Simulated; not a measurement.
Consider VO2 (1T sheet).

The cell holds 3 atoms: 1 V and 2 O. Cell: a = 2.785 Å, b = 2.785 Å, c = 28.557 Å, α = 90.0°, β = 90.0°, γ = 120.0°. Vacuum lies along c.

```xyz
3
Lattice="0.0000 1.9692 1.9692 1.9692 -1.9692 0.0000 16.4876 16.4876 -16.4876" Properties=species:S:1:pos:R:3
V     5.3055    5.3055   -5.3055
O     7.2061    5.2369   -5.2369
O     5.3740    5.3740   -3.4048
```

The structure was relaxed with LDA. The structure was generated from a model, not taken from a measurement. The runs that relaxed it are not among those shown. The program's search for lower electronic states was switched off, so nothing shows that the state found is the lowest. PAW set soft_2, made with PBE.

A constrained-RPA run (non-magnetic LDA; V t2g + anion p, bands v7 to c2, 6×6×1 mesh, medium accuracy) builds 9 functions on bands 9.0 eV wide, with 13.0 electrons in the window. The bare on-site interaction is 19.7 eV and the bare J 0.75 eV.

Estimate U, U′ and J.

On the V t2g shell, U = 7.53 eV (38 % of the bare value), U′ = 6.34 eV, J = 0.60 eV.

The parent state is non-magnetic and the interaction static (zero frequency); U depends on the window and the orbitals, so it belongs to this model alone. A window that holds the anion p bands defines a model with explicit ligands; its U belongs to that model and is not the U of DFT+U.

The run (SCF and constrained RPA, LDA, VO2, 3 atoms, k-mesh 12×12×1, cutoff 420 eV, screening k-mesh 6×6×1) took 2.7 min on 4 threads of Arm Neoverse V1, shared host.

[Paths, hosts, dates, memory and timing lines, banners, echoed tables and standing remarks are left out of the program output.]

[Logs are printed without paths, hosts, clocks, repeated set-up lines and the standing remarks that a program may print on its own settings, such as how far it seeks lower states.]

[Runs of the session that timed out or met a known fault of the program may be left out.]

[Hosts, paths, dates, database ids (printed as entryN), source tags and the programs' standing remarks are cut or masked in the printed files.]
